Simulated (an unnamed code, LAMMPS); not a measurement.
# A frame of liquid K2Si2O5 from 1350 K, run at 400 K (117 atoms): a short ab initio trajectory, part 3 of 3

Wanted: a short trajectory of a frame of liquid K2Si2O5 from 1350 K, run at 400 K (117 atoms) with its pair distributions.

unnamed code; Kohn-Sham DFT, PBE, PAW (set soft_2), plane waves.

The cell: 26 K, 65 O and 26 Si. The network of bonds at the start is that of the classical potential that made the cell. The cell was made at 1350 K but the dynamics is set to 400 K: the trajectory isn't one at 1350 K. The Brillouin zone is sampled at Γ only, in a cell whose shortest periodic width is 13 Å.

So far, density (g/cm³): step 5 (distances and neighbours late in the run) 2.22.

## (6) Single point at the last frame

The last frame is solved once more, with the analyses that the dynamics left out.

The input, input.yaml:

```yaml
crystal:
  lattice:
    - [12.7679, 0.0, 0.0]
    - [0.0, 12.7679, 0.0]
    - [0.0, 0.0, 12.7679]
  atoms:
    - { symbol: K, position: [0.08789, 0.26521, 0.81867] }
    - { symbol: K, position: [0.44124, 0.34296, 0.02645] }
    - { symbol: K, position: [0.20674, 0.68806, 0.66569] }
    - { symbol: K, position: [0.86751, 0.80301, 0.4222] }
    - { symbol: K, position: [0.28647, 0.59294, 0.20778] }
    - { symbol: K, position: [0.10094, 0.37499, 0.24614] }
    - { symbol: K, position: [0.11932, 0.93336, 0.42769] }
    - { symbol: K, position: [0.40047, 0.63882, 0.94475] }
    - { symbol: K, position: [0.55959, 0.06414, 0.91903] }
    - { symbol: K, position: [0.97335, 0.41619, 0.70378] }
    - { symbol: K, position: [0.39438, 0.19203, 0.31458] }
    - { symbol: K, position: [0.04186, 0.72216, 0.08522] }
    - { symbol: K, position: [0.29477, 0.8236, 0.02359] }
    - { symbol: K, position: [0.74669, 0.51223, 0.63455] }
    - { symbol: K, position: [0.52207, 0.68854, 0.76605] }
    - { symbol: K, position: [0.14828, 0.94012, 0.82682] }
    - { symbol: K, position: [0.6336, 0.53696, 0.40843] }
    - { symbol: K, position: [0.28843, 0.40328, 0.77803] }
    - { symbol: K, position: [0.63792, 0.48977, 0.17224] }
    - { symbol: K, position: [0.65083, 0.86284, 0.57306] }
    - { symbol: K, position: [0.02912, 0.55286, 0.47093] }
    - { symbol: K, position: [0.46596, 0.77416, 0.32128] }
    - { symbol: K, position: [0.73187, 0.82626, 0.83005] }
    - { symbol: K, position: [0.49939, 0.96273, 0.18585] }
    - { symbol: K, position: [0.90713, 0.66881, 0.86462] }
    - { symbol: K, position: [0.15011, 0.19545, 0.05841] }
    - { symbol: O, position: [0.87292, 0.48144, 0.17328] }
    - { symbol: O, position: [0.59448, 0.19078, 0.6767] }
    - { symbol: O, position: [0.04284, 0.94627, 0.60485] }
    - { symbol: O, position: [0.86758, 0.39241, 0.53071] }
    - { symbol: O, position: [0.96978, 0.11613, 0.73818] }
    - { symbol: O, position: [0.68756, 0.27865, 0.23909] }
    - { symbol: O, position: [0.12053, 0.14706, 0.64505] }
    - { symbol: O, position: [0.07188, 0.17656, 0.32818] }
    - { symbol: O, position: [0.47368, 0.76037, 0.11598] }
    - { symbol: O, position: [0.23183, 0.30296, 0.56283] }
    - { symbol: O, position: [0.04453, 0.9007, 0.00028] }
    - { symbol: O, position: [0.98624, 0.50728, 0.99311] }
    - { symbol: O, position: [0.46256, 0.55031, 0.31101] }
    - { symbol: O, position: [0.62997, 0.95478, 0.37819] }
    - { symbol: O, position: [0.84136, 0.86497, 0.03474] }
    - { symbol: O, position: [0.59996, 0.89796, 0.00422] }
    - { symbol: O, position: [0.87549, 0.70416, 0.15896] }
    - { symbol: O, position: [0.73177, 0.07735, 0.19352] }
    - { symbol: O, position: [0.28592, 0.1916, 0.72411] }
    - { symbol: O, position: [0.80173, 0.57466, 0.99698] }
    - { symbol: O, position: [0.91932, 0.03965, 0.10284] }
    - { symbol: O, position: [0.17155, 0.61505, 0.99737] }
    - { symbol: O, position: [0.03399, 0.58729, 0.26031] }
    - { symbol: O, position: [0.2995, 0.11458, 0.51178] }
    - { symbol: O, position: [0.82947, 0.89314, 0.22732] }
    - { symbol: O, position: [0.73018, 0.59564, 0.82105] }
    - { symbol: O, position: [0.96721, 0.0965, 0.51052] }
    - { symbol: O, position: [0.31693, 0.42969, 0.40145] }
    - { symbol: O, position: [0.40102, 0.39324, 0.59088] }
    - { symbol: O, position: [0.87812, 0.19411, 0.90601] }
    - { symbol: O, position: [0.02012, 0.7773, 0.74716] }
    - { symbol: O, position: [0.62651, 0.68836, 0.96968] }
    - { symbol: O, position: [0.36694, 0.39589, 0.20647] }
    - { symbol: O, position: [0.78981, 0.20441, 0.58292] }
    - { symbol: O, position: [0.89306, 0.99245, 0.88845] }
    - { symbol: O, position: [0.71308, 0.2146, 0.04351] }
    - { symbol: O, position: [0.54654, 0.54057, 0.58664] }
    - { symbol: O, position: [0.66311, 0.04106, 0.57129] }
    - { symbol: O, position: [0.68565, 0.32735, 0.43997] }
    - { symbol: O, position: [0.46813, 0.03362, 0.49676] }
    - { symbol: O, position: [0.4656, 0.23121, 0.83838] }
    - { symbol: O, position: [0.54156, 0.16186, 0.14811] }
    - { symbol: O, position: [0.33212, 0.9321, 0.63518] }
    - { symbol: O, position: [0.03189, 0.74688, 0.52477] }
    - { symbol: O, position: [0.81847, 0.37459, 0.98035] }
    - { symbol: O, position: [0.51688, 0.35639, 0.34426] }
    - { symbol: O, position: [0.52939, 0.89884, 0.74805] }
    - { symbol: O, position: [0.22212, 0.51388, 0.54845] }
    - { symbol: O, position: [0.76109, 0.07954, 0.75687] }
    - { symbol: O, position: [0.57696, 0.16253, 0.38995] }
    - { symbol: O, position: [0.84727, 0.82646, 0.62941] }
    - { symbol: O, position: [0.30687, 0.93221, 0.41508] }
    [... 33 atom lines left out ...]
    - { symbol: Si, position: [0.5861, 0.27789, 0.76612] }
    - { symbol: Si, position: [0.29216, 0.42068, 0.52951] }
    - { symbol: Si, position: [0.58641, 0.04817, 0.45311] }
    - { symbol: Si, position: [0.48883, 0.4708, 0.67161] }
    - { symbol: Si, position: [0.11799, 0.49591, 0.96539] }
    - { symbol: Si, position: [0.58942, 0.79118, 0.06509] }
kpoints:
  mp_grid: { grid: [1, 1, 1] }
hamiltonian:
  xc: pbe
scf:
  occupations: { method: fermi_dirac, width: 0.116 }
output:
  forces: true
  stress: true
  populations: true
  dos:
    method: { smearing: { sigma: 0.15 } }
    de: 0.1
    projected: { site_lists: { K: [K], O: [O], Si: [Si] } }
  eigenvalues: true
  write_density: true
  write_potential: true
  volumetric_format: npy
  elf: true
```

Started as:

```sh
$ dft run input.yaml --threads 4 --pin off --max-ram 8192MiB --backend cpu --events-out ev --progress --plain --runs-dir out
```

Numbers of over 12 decimals in the logs are rounded to 6 here.

What it wrote:

```text
[...]
Crystal: 117 atoms, lattice volume = 2081.414 Å³
Basis set: ecut = 420 eV, 40651 PW (Γ), exchange–correlation on 180×180×180 points (8 copies of the dense FFT grid, shifted against one another)
Bands: 485, of which v1, the nominal top of the filled ones, is band 364 counted from 1 (363 counted from 0)
Symmetry: 1 space group operations
[...]
k-points: 1
[...]
SCF iter   1: F=—  HF=-93504.060855 eV  |F-HF|=—  |Δ(HF+E_count)|=         —  Δρ=1.95e-3  dr2=1.35e-1  ethr=1.77e-3  ⟨swp⟩=7.0  Hψ=2224  notcnv=0  defer=78
[...]
SCF iter  11: F=-93504.069066 eV  HF=-93504.069066 eV  |F-HF|=1.57e-9  |Δ(HF+E_count)|=   1.80e-8  Δρ=5.94e-7  dr2=8.48e-9  ethr=1.37e-11  ⟨swp⟩=9.0  Hψ=3032  notcnv=0
SCF 1 converged in 11 iterations: F = -93504.069066 eV  dr2 = 8.48e-9
[...]
WARN: The input density's exchange-correlation potential varies sharply where the density is thin. Do not read a vacuum level from v_tot or v_xc, or from such a field of the output density. On a cell that repeats whose density bears no net charge and no dipole along the vacuum's axis use v_es (v_loc + v_h of the components); [...]
SCF converged after 11 iterations
Free energy (F): -93504.069066 eV
[...]
Internal energy: -93504.067851 eV  (E = F + TS)
E sigma→0 (E₀):  -93504.068458 eV
Entropy (-TS):   -0.001215 eV (-0.010 meV/atom)
Fermi energy:    4.842853 eV
[...]
--- Forces (eV/Å), atoms counted from 1 ---
  atom   1  K      0.51778034    -0.35057453     0.58653664
  atom   2  K     -0.00107497    -0.14282859    -0.01052289
  atom   3  K     -0.13060517    -0.09175948     0.17049946
  atom   4  K     -0.34534571     0.07329234    -0.37458022
  atom   5  K     -0.53379856    -0.39224877    -0.37479404
  atom   6  K      0.15234259     0.34851929    -0.03541818
  atom   7  K     -0.65142174    -0.26389158    -0.51763872
  atom   8  K     -0.08574322    -0.95500503     0.10319289
  atom   9  K      0.47375547    -0.16631695    -0.01271430
  atom  10  K     -0.28467664     0.35843835    -0.47132878
  atom  11  K     -1.07294750    -0.09201270    -0.14060288
  atom  12  K      0.93622123    -0.08904693    -0.22454515
  atom  13  K     -0.43389547     0.38182946    -0.37490510
  atom  14  K     -0.46151344     0.34887629     0.31471093
[...]
atom 116  Si    -0.33418993     2.23061417    -2.31414667
  atom 117  Si    -0.85109705    -2.98282392    -2.12197557
  max |Σ_I F_I| component: 1.95e-5 eV/Å
--- Stress (GPa, compression-positive) ---
       -0.599878      -1.156825       0.492970
       -1.156825       1.745116       0.139968
        0.492969       0.139967      -1.930524
  P = ⅓ Tr σ = -0.2618 GPa (-2.618 kbar)
--- Band table (eV) ---
[...]
--- Löwdin populations: 117 sites ---
  site symbol       q [e]
     0      K      8.1231
     1      K      8.1554
     2      K      8.1463
[...]
116     Si      2.4711
  spilling = 0.010852 (of n_electrons = 728.000000)
```

It took 53 s on 4 threads of Arm Neoverse V2, shared host; peak memory 2.9 GiB.

The program notes that the exchange-correlation potential is rough where the density is thin.

Read from the output:

- free energy: -93504.0691 eV
- free energy per atom: -799.1801 eV/atom
- SCF cycles: 11
- pressure: -0.2618 GPa
- r.m.s. force component: 1.219 eV/Å
- longest force: 4.882 eV/Å
- Fermi energy: 4.843 eV
- gap (highest filled to lowest empty level): 1.958 eV
- spilling of the projection: 0.01085

Neighbours are counted within 3.48 Å (O-K), 2.16 Å (O-Si), the cutoffs taken from the dynamics.

Length of the force by element and coordination:

| element | coordination | atoms | mean length of the force (eV/Å) | spread | least | most |
| --- | --- | --- | --- | --- | --- | --- |
| K | all | 26 | 0.698 | 0.336 | 0.143 | 1.62 |
| K | 2 | 2 | 0.520 | 0.137 | 0.383 | 0.657 |
| K | 4 | 3 | 0.527 | 0.208 | 0.234 | 0.689 |
| K | 5 | 7 | 0.704 | 0.470 | 0.143 | 1.62 |
| K | 6 | 8 | 0.783 | 0.311 | 0.175 | 1.10 |
| K | 7 | 3 | 0.879 | 0.161 | 0.692 | 1.09 |
| K | 8 | 3 | 0.567 | 0.0599 | 0.502 | 0.646 |
| O | all | 65 | 1.76 | 0.999 | 0.101 | 4.88 |
| O | 2 | 5 | 1.97 | 0.959 | 0.995 | 3.54 |
| O | 3 | 19 | 1.77 | 0.952 | 0.523 | 3.50 |
| O | 4 | 26 | 1.71 | 1.02 | 0.101 | 4.88 |
| O | 5 | 13 | 1.81 | 1.07 | 0.441 | 4.15 |
| O | 6 | 2 | 1.28 | 0.492 | 0.784 | 1.77 |
| Si | all | 26 | 2.92 | 0.873 | 1.28 | 4.31 |

Löwdin charges by element and coordination (they lack the spilled electrons, 0.068 e an atom on average):

```
element  coordination  atoms  mean charge (e)  spread   least    most
      K           all     26            0.867  0.0103   0.845   0.886
      K             2      2            0.880  0.0059   0.874   0.886
      K             4      3            0.862  0.0082   0.854   0.873
      K             5      7            0.861   0.009   0.845   0.870
      K             6      8            0.868  0.0078   0.852   0.879
      K             7      3            0.878   0.007   0.870   0.886
      K             8      3            0.863  0.0087   0.856   0.875
      O           all     65           -0.878  0.0907   -1.05  -0.761
      O             2      5           -0.779  0.0134  -0.802  -0.761
      O             3     19           -0.816   0.044  -0.966  -0.766
      O             4     26           -0.903  0.0875   -1.05  -0.775
      O             5     13           -0.933  0.0791   -1.02  -0.816
      O             6      2            -1.02  0.0139   -1.03   -1.00
     Si           all     26             1.63  0.0839    1.43    1.75
```

States in the cell by windows of 1 eV, zero at the Fermi level; the larger projections on atomic orbitals stand beside the total:

```csv
from (eV),to (eV),total,O p,Si p,K s,K p
-14,-13,83.2,0.9,0.2,0.1,81.4
-13,-12,10.5,0.8,0.1,0.0,9.2
-12,-11,8.4,5.5,0.5,0.0,0.1
-11,-10,10.7,7.1,0.9,0.0,0.1
-10,-9,13.6,9.5,1.7,0.0,0.0
-9,-8,25.4,18.7,4.4,0.0,0.1
-8,-7,22.3,16.8,3.9,0.0,0.1
-7,-6,26.5,21.7,2.5,0.1,0.1
-6,-5,59.1,50.1,3.9,0.4,0.3
-5,-4,71.3,63.6,3.2,0.6,0.3
-4,-3,56.2,51.0,2.0,0.7,0.3
-3,-2,61.2,56.6,1.9,0.6,0.3
-2,-1,32.9,31.2,0.4,0.2,0.1
-1,0,1.5,1.5,0.0,0.0,0.0
0,1,1.1,0.0,0.0,0.9,0.0
1,2,3.1,0.2,0.1,2.0,0.0
2,3,12.1,1.0,0.7,6.6,0.1
3,4,24.2,2.2,3.1,7.9,0.1
4,5,47.7,3.4,8.2,7.6,0.1
```

Between -26 and -14 eV lie 193 more states.

The stored curve holds about 676 of the 728 electrons; the rest, give or take the few that broadening carries across the Fermi level, lie in deeper levels below its range.

The levels nearest the highest filled one (over half full), pooled over k-points and spins:

```csv
level less the highest filled one (eV),occupation
-0.470,2
-0.388,2
-0.363,2
-0.333,2
-0.122,2
0,2
1.96,0.001
2.79,0
3.07,0
3.38,0
3.63,0
3.77,0
```

Electrostatic potential energy in the ac plane at fractional y = 0.191, with atoms of K and O and Si within 0.2 Å of it. With pseudopotentials it is smooth inside the atoms' cores, unlike the true potential.

Ten even steps from '0' (-40 eV) to '9' (9 eV), each cell a mean:
```
998887899856999999999999988777888999
999889999523799999999999988777411699
988889999866778888999999998887300599
987778999974114644899999999999877899
987778999974114766898889999999989999
998889999523567899988888999999999999
999999997100699999986347888999999999
999878887435899999982004666889999999
999745631147999999996336545667999999
999988500016899999999998766101699999
999998731157999999999999888413799999
999999887789999999999999999888999999
999999999999999999999999999988899988
789999999999999999986589999999888755
477899999999876789961048999998645300
530169999998510158985578899999767422
841279999987400047998888999999998877
998999999998642478999988899999999999
999999999999888899999875568999999999
999999999999999999745630016899999999
999877788999999999522520005899999999
998621148999999999988874346899999999
998400027999999999999998401699999999
998632258999999999999999733789999999
```
Columns run along a (12.8 Å; values clipped at the 3rd and 97th percentile), rows up along c (12.8 Å). Atoms in or near the plane, at fractional coordinates: K at (0.39, 0.31), K at (0.15, 0.06), O at (0.59, 0.68), O at (0.07, 0.33), O at (0.29, 0.72), O at (0.88, 0.91), O at (0.79, 0.58), Si at (0.24, 0.60), Si at (0.66, 0.15).

ELF in the ac plane at fractional y = 0.191, with atoms of K and O and Si within 0.2 Å of it. It is the smooth field of the valence electrons, not physical close to the nuclei.

Values, 13 rows by 16 columns, each cell a mean:
```
0.02 0.13 0.24 0.36 0.80 0.74 0.16 0.11 0.04 0.01 0.15 0.37 0.33 0.65 0.76 0.50
0.10 0.42 0.13 0.30 0.62 0.55 0.38 0.73 0.46 0.06 0.45 0.43 0.21 0.66 0.69 0.38
0.15 0.57 0.23 0.19 0.48 0.38 0.50 0.72 0.46 0.18 0.28 0.21 0.05 0.19 0.23 0.21
0.21 0.24 0.25 0.45 0.64 0.75 0.20 0.11 0.35 0.68 0.52 0.15 0.11 0.04 0.23 0.65
0.16 0.77 0.75 0.28 0.56 0.41 0.06 0.04 0.63 0.71 0.69 0.37 0.61 0.51 0.07 0.13
0.11 0.34 0.41 0.17 0.23 0.27 0.05 0.00 0.11 0.24 0.15 0.50 0.69 0.75 0.11 0.19
0.19 0.02 0.04 0.12 0.35 0.43 0.07 0.01 0.17 0.25 0.06 0.11 0.39 0.27 0.10 0.33
0.44 0.47 0.22 0.02 0.08 0.17 0.32 0.10 0.68 0.76 0.43 0.04 0.26 0.67 0.63 0.27
0.75 0.73 0.65 0.07 0.13 0.77 0.78 0.54 0.40 0.67 0.37 0.06 0.23 0.69 0.61 0.32
0.60 0.71 0.41 0.04 0.09 0.66 0.78 0.39 0.14 0.15 0.25 0.23 0.04 0.07 0.07 0.22
0.08 0.09 0.13 0.06 0.00 0.05 0.07 0.37 0.76 0.66 0.23 0.20 0.08 0.01 0.01 0.02
0.05 0.63 0.80 0.66 0.05 0.01 0.02 0.44 0.78 0.64 0.33 0.61 0.38 0.04 0.01 0.01
0.08 0.74 0.79 0.58 0.25 0.35 0.04 0.04 0.18 0.09 0.58 0.76 0.65 0.11 0.12 0.04
```
Columns run along a (12.8 Å), rows up along c (12.8 Å). Atoms in or near the plane, at fractional coordinates: K at (0.39, 0.31), K at (0.15, 0.06), O at (0.59, 0.68), O at (0.07, 0.33), O at (0.29, 0.72), O at (0.88, 0.91), O at (0.79, 0.58), Si at (0.24, 0.60), Si at (0.66, 0.15).

Mean Löwdin charges: K +0.87, O -0.88, Si +1.63 e (they miss 1.1 % of the electrons, so they add up to more than the cell's charge). The largest share in the top eV of filled states is O p (97 % of the projected weight), and in the lowest eV of empty states K s (74 % of the projected weight).

Local excerpt of 10 atoms (numbers count through the whole input) about Si98, whose charge lies farthest from its element's mean; x, y, z are measured from there.

```
atom      x      y      z  distance (Å)  bonds  Löwdin charge (e)     Fx     Fy  Fz (eV/Å)
Si98   0.00   0.00   0.00          0.00      4               1.43  -0.99   1.08       1.88
 O70   0.67  -0.74  -1.31          1.65      5              -0.99  -0.43   0.72       1.07
 O57   0.52  -0.35   1.53          1.65      4              -0.97   0.32   0.18      -1.87
 O77  -1.69   0.27   0.03          1.71      4              -1.00   1.85  -0.57      -0.65
 O29   0.81   1.80  -0.29          2.00      4              -0.84  -0.16  -0.78       1.81
  K4  -1.43  -0.03  -2.62          2.98      5               0.87  -0.35   0.07      -0.37
  K3   2.90  -1.49   0.49          3.30      4               0.85  -0.13  -0.09       0.17
Si97   0.54   3.37  -0.04          3.42      4               1.66  -1.12   0.03      -1.37
  K7   1.79   1.64  -2.55          3.52      6               0.88  -0.65  -0.26      -0.52
 K25  -0.92  -1.74   3.03          3.61      5               0.87   1.01   0.10      -0.26
```

The column of bonds counts only the pairs O-K within 3.48 Å, O-Si within 2.16 Å; other neighbours, such as metal atoms beside each other in a compound, aren't counted, and periodic images can show an atom twice.

## (7) What came out

```
mean temperature, second half                                : 1197 K
temperature swing, second half                               : 92.92 K
slope of the conserved energy against time, by least squares : -1.65 meV/atom/ps
free energy per atom                                         : -799.1801 eV/atom
pressure                                                     : -0.2618 GPa
r.m.s. force component                                       : 1.219 eV/Å
gap (highest filled to lowest empty level)             : 1.958 eV
wall time of the 3 DFT runs                                  : 33 min
```

In words: Over the second half of 110 fs the temperature averages 1197 K, falling from about 1271 to 1094 K (means over the first and last quarter of that half). The conserved energy stays within 0.70 meV/atom, peak to peak. The mean temperature of 1197 K lies well off the 400 K of the input, so the thermostat hasn't yet brought the run to equilibrium. The count of bonds goes from 231 in the first frame to 248 in the last, by one set of cutoffs: 22 pairs passed out of them and 39 came within. The run spans 0.11 ps, too short for its means to be equilibrium values. With the cutoffs above, 31 % of K atoms have 6, 40 % of O atoms have 4 and all Si atoms have 4 bonded neighbours. 60 % of the oxygens bridge two formers (Si) and 40 % are non-bridging.

The highest filled and lowest empty levels differ by 1.96 eV (at Γ alone); a semilocal functional tends to put such gaps too low. In a disordered cell it changes from sample to sample and from frame to frame.

What to keep in mind: The network of bonds at the start is that of the classical potential that made the cell; in DFT 22 of its 231 bonded pairs passed out of the cutoffs and 39 came within them. The stress is far from hydrostatic: its diagonal is -0.6, 1.7, -1.9 GPa, compression counted positive. The pressure of a single frame lacks the kinetic term, about 0.93 GPa here.

[Logs are printed without paths, hosts, clocks, repeated set-up lines and the standing remarks that a program may print on its own settings, such as how far it seeks lower states.]

[Hosts, paths, dates, database ids (printed as entryN), source tags and the programs' standing remarks are cut or masked in the printed files.]
